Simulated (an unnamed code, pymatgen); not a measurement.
# What cell gives these lines?

Radiation: neutrons of λ = 1.594 Å (absorption by Ir left out). One phase. Its formula is CaFeHIr. Its calculated density is 7.93 g/cm³.

Simulated with pymatgen: kinematic powder neutron diffraction, constant wavelength, bound coherent scattering lengths of natural elements, Lorentz factor 1/(sin² θ cos θ), nuclear scattering alone; no thermal factor. In this Laue class inequivalent planes fall at the same angle; a line is named by one strong member, which may differ between radiations. Listed are all lines between 0° and 65°.

```
2θ (°)      I
20.159   55.8
27.173    9.0
34.068  100.0
40.979   26.1
48.018   47.0
49.865   25.4
52.581   57.4
56.046    2.5
60.181   37.7
63.343    1.9
64.922   73.8
```

Q: What are the crystal system, the lattice parameters and the possible space groups?

The lines index on hexagonal axes, where 1/d² = 4(h² + hk + k²)/(3a²) + l²/c². Least squares over the listed lines gives 4/(3a²) = 0.086875 and 1/c² = 0.048221 Å⁻².

```
2θ (°)  1/d² obs  hkl  1/d² calc
20.159   0.04822  001    0.04822
27.173   0.08688  100    0.08688
34.068   0.13509  101    0.13510
40.979   0.19289  002    0.19289
48.018   0.26063  110    0.26063
49.865   0.27976  012    0.27976
52.581   0.30884  111    0.30885
56.046   0.34750  200    0.34750
60.181   0.39573  201    0.39572
63.343   0.43399  003    0.43399
64.922   0.45351  112    0.45351
```

Cell: a = 3.9176 Å, c = 4.5539 Å; volume 60.5 Å³.

In the true structure no condition holds for general hkl: the lattice is primitive. The space group sets no further condition on zones or rows. Absences alone leave P3, P-3, P312, P321, P3m1, P31m, P-31m, P-3m1, P6, P-6, P6/m, P622, P6mm, P-6m2, P-62m and P6/mmm; intensities must choose among them.

Z = ρV/(1.6605 M) = 7.93 × 60.5/(1.6605 × 289.15) = 1.00, so Z = 1.

The pattern was computed from this structure, CaFeHIr, P3m1 (no. 156):

```
site  atom    x    y       z
  1a    Ir    0    0  0.5112
  1b    Fe  1/3  2/3  0.5754
  1c    Ca  2/3  1/3  0.0367
  1b     H  1/3  2/3  0.9119
```

A made-up structure: cell and coordinates come from a PBEsol relaxation of a made-up starting structure.

What the underlying runs cost (CaFeHIr), all on 4 threads of Arm Neoverse V2, shared host:

| program | run | level | atoms | k-mesh | cutoff | wall time |
| --- | --- | --- | --- | --- | --- | --- |
| pymatgen | neutron powder pattern | – | – | – | – | 1.2 s |
| unnamed code | cell relaxation | PBEsol, spin-polarised | 4 | 8×8×6 | 420 eV | 49 s |

[Logs are printed without paths, hosts, clocks, repeated set-up lines and the standing remarks that a program may print on its own settings, such as how far it seeks lower states.]

[A formula made up here can match a known compound.]
